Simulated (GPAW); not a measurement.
**Magnetic state of 1 ML Fe on Cu(111), fcc site, 3 substrate layers from several starts**

Wanted: the moments of 1 ML Fe on Cu(111), fcc site, 3 substrate layers and the energy of each order that was tried.

Program: GPAW 26.7.0. Level of theory: PBE; plane waves with GPAW's PAW setups, scalar-relativistic. Results are calculated unless marked as measured.

This is a report of a sequence of runs, with most program output left out.

### Step 1. Set-up

The cell holds 4 atoms: 3 Cu and 1 Fe. Its edges and angles: a = 2.556 Å, b = 2.556 Å, c = 20.239 Å, α = 90.0°, β = 90.0°, γ = 120.0°. pseudomorphic film on the substrate's lattice, hard-sphere layer spacings, unrelaxed, 14 A of vacuum. Vacuum lies along c.

### Step 2. Start 1: ferro +

The parallel start comes first: it fits the smallest cell, keeps the most symmetry and shows whether parallel moments form.

order1.py

```python
import json
import numpy as np
from ase import Atoms
from ase.parallel import paropen, parprint
from gpaw import GPAW

atoms = Atoms(['Cu', 'Cu', 'Cu', 'Fe'],
    cell=[[2.556191, 0.0, 0.0],
         [-1.278096, 2.213726, 0.0],
         [0.0, 0.0, 20.239162]],
    scaled_positions=[[0.0, 0.0, 0.345864],
         [0.666667, 0.333333, 0.448987],
         [0.333333, 0.666667, 0.55211],
         [0.0, 0.0, 0.654136]],
    pbc=True,
    magmoms=[0.0, 0.0, 0.0, 2.8])
atoms.calc = GPAW(mode={'name': 'pw', 'ecut': 500},
    xc='PBE',
    kpts={'size': (16, 16, 1), 'gamma': True},
    occupations={'name': 'fermi-dirac', 'width': 0.05},
    convergence={'density': 1e-05, 'energy': 1e-05},
    maxiter=250,
    symmetry={'tolerance': 1e-4},
    txt='order1.txt')
e = atoms.get_potential_energy(force_consistent=True)
res = {'free_energy': e, 'energy_sigma0': atoms.get_potential_energy(), 'fermi_energy': atoms.calc.get_fermi_level()}
res['moments'] = atoms.get_magnetic_moments().tolist()
res['total'] = atoms.get_magnetic_moment()
parprint('site moments (muB):', np.round(res['moments'], 3))
parprint(f"total moment: {res['total']:.3f} muB")
parprint(f'free energy: {e:.6f} eV')
atoms.calc.write('order1.gpw')
with paropen('results.json', 'w') as f:
    json.dump(res, f)
```

On the command line:

```
$ OMP_NUM_THREADS=1 mpirun -n 4 gpaw python order1.py > order1.log
```

Elapsed: 42 s, on 4 MPI ranks of Intel Xeon Platinum 8488C (Sapphire Rapids), shared host; peak memory 0.93 GiB.

Spin moment in the augmentation sphere by atom:

```
atom  spin moment in the augmentation sphere (μB)
 Cu1                                         0.00
 Cu2                                        -0.01
 Cu3                                         0.05
 Fe4                                         2.65
```

Read from the output:

| Item | Value |
| --- | --- |
| magnetization | 2.702 μB |
| final state | ferromagnetic |

After 23 cycles the largest moment stands at 2.65 μB.

### Step 3. Order 2, typed as antiferro q=(0,1/2,0) +-

Reversing part of the moments tests the sign of the couplings between them.

This order needs a doubled cell of 8 atoms. Its mesh is chosen so that both cells sample the same points.

order2.py

```python
import json
import numpy as np
from ase import Atoms
from ase.parallel import paropen, parprint
from gpaw import GPAW

atoms = Atoms(['Cu', 'Cu', 'Cu', 'Cu', 'Cu', 'Cu', 'Fe', 'Fe'],
    cell=[[2.556191, 0.0, 0.0],
         [-2.556192, 4.427452, 0.0],
         [0.0, 0.0, 20.239162]],
    scaled_positions=[[0.0, 0.0, 0.345864],
         [0.0, 0.5, 0.345864],
         [0.666667, 0.1666665, 0.448987],
         [0.666667, 0.6666665, 0.448987],
         [0.333333, 0.3333335, 0.55211],
         [0.333333, 0.8333335, 0.55211],
         [0.0, 0.0, 0.654136],
         [0.0, 0.5, 0.654136]],
    pbc=True,
    magmoms=[0.0, 0.0, 0.0, 0.0, 0.0, 0.0, 2.8, -2.8])
atoms.calc = GPAW(mode={'name': 'pw', 'ecut': 500},
    xc='PBE',
    kpts={'size': (16, 8, 1), 'gamma': True},
    occupations={'name': 'fermi-dirac', 'width': 0.05},
    convergence={'density': 1e-05, 'energy': 1e-05},
    maxiter=250,
    symmetry={'tolerance': 1e-4},
    txt='order2.txt')
e = atoms.get_potential_energy(force_consistent=True)
res = {'free_energy': e, 'energy_sigma0': atoms.get_potential_energy(), 'fermi_energy': atoms.calc.get_fermi_level()}
res['moments'] = atoms.get_magnetic_moments().tolist()
res['total'] = atoms.get_magnetic_moment()
parprint('site moments (muB):', np.round(res['moments'], 3))
parprint(f"total moment: {res['total']:.3f} muB")
parprint(f'free energy: {e:.6f} eV')
atoms.calc.write('order2.gpw')
with paropen('results.json', 'w') as f:
    json.dump(res, f)
```

On the command line:

```
$ OMP_NUM_THREADS=1 mpirun -n 4 gpaw python order2.py > order2.log
```

It took 6 min on 4 MPI ranks; peak memory 1.8 GiB.

Spin moment in the augmentation sphere by atom:

```
atom  spin moment in the augmentation sphere (μB)
 Cu1                                         0.00
 Cu2                                         0.00
 Cu3                                         0.00
 Cu4                                         0.00
 Cu5                                        -0.03
 Cu6                                         0.03
 Fe7                                         2.48
 Fe8                                        -2.48
```

Numbers from this step:

- magnetization: 0 μB
- final state: antiferromagnetic

It lies 92.7 meV a seeded atom over the first start, and its largest moment is 2.48 μB against 2.65 μB.

### Step 4. Run 3 (no spin polarisation)

A run without seeds gives the energy of the state without moments.

nospin.py

```python
import json
import numpy as np
from ase import Atoms
from ase.parallel import paropen, parprint
from gpaw import GPAW

atoms = Atoms(['Cu', 'Cu', 'Cu', 'Fe'],
    cell=[[2.556191, 0.0, 0.0],
         [-1.278096, 2.213726, 0.0],
         [0.0, 0.0, 20.239162]],
    scaled_positions=[[0.0, 0.0, 0.345864],
         [0.666667, 0.333333, 0.448987],
         [0.333333, 0.666667, 0.55211],
         [0.0, 0.0, 0.654136]],
    pbc=True)
atoms.calc = GPAW(mode={'name': 'pw', 'ecut': 500},
    xc='PBE',
    kpts={'size': (16, 16, 1), 'gamma': True},
    occupations={'name': 'fermi-dirac', 'width': 0.05},
    convergence={'density': 1e-05, 'energy': 1e-05},
    maxiter=250,
    symmetry={'tolerance': 1e-4},
    txt='nospin.txt')
e = atoms.get_potential_energy(force_consistent=True)
res = {'free_energy': e, 'energy_sigma0': atoms.get_potential_energy(), 'fermi_energy': atoms.calc.get_fermi_level()}
parprint(f'free energy: {e:.6f} eV')
atoms.calc.write('nospin.gpw')
with paropen('results.json', 'w') as f:
    json.dump(res, f)
```

On the command line:

```
$ OMP_NUM_THREADS=1 mpirun -n 4 gpaw python nospin.py > nospin.log
```

The job ended after 20 s (4 MPI ranks; peak memory 0.82 GiB; 78 s of CPU time).

This step gave:

| Property | Result |
| --- | --- |
| final state | non-magnetic (no spin polarisation) |

It lies 568 meV a seeded atom over the first start.

### Step 5. The states side by side

These are free energies at a smearing of 0.05 eV, so its entropy term is in the differences. They are divided by the number of seeded atoms, so that cells of unlike size compare. Wavevectors q in the names are fractions of the reciprocal vectors of the first run's cell.

Orders:

```
                   start        final state  typed order kept  energy over the lowest (meV a seeded atom)  largest site moment (μB)  net moment (μB a primitive cell)  mesh matched  CPU time (s)
                 ferro +      ferromagnetic               yes                                           0                     2.652                             2.702           yes         167.1
antiferro q=(0,1/2,0) +-  antiferromagnetic               yes                                       92.67                     2.475                                 0           yes          1444
    no spin polarisation       non-magnetic                 -                                       568.4                         0                                 0           yes         77.54
```

### Step 6. Summary of results

| Quantity | Value |
| --- | --- |
| lowest state found | ferromagnetic (typed ferro +) |
| largest site moment | 2.65 μB |
| next state | antiferromagnetic, 92.7 meV a seeded atom higher |
| energy gained by spin polarisation | 568 meV a seeded atom |

**Reading.** The lowest state found is ferromagnetic, reached from the start ferro +, with moments up to 2.65 μB. The next state costs 93 meV a seeded atom. This is the lowest of 3 finished starts, no proof of the ground state.

[Logs and program files are shortened in this print: banners, set-up blocks, solver, clock and traceback lines can be left out without a mark of their own.]

[Logs are printed without paths, hosts, clocks, repeated set-up lines and the standing remarks that a program may print on its own settings, such as how far it seeks lower states.]

[Hosts, paths, dates, database ids (printed as entryN), source tags and the programs' standing remarks are cut or masked in the printed files.]

[Where a cell is said to come from a database of computed structures, the database is the Materials Project.]
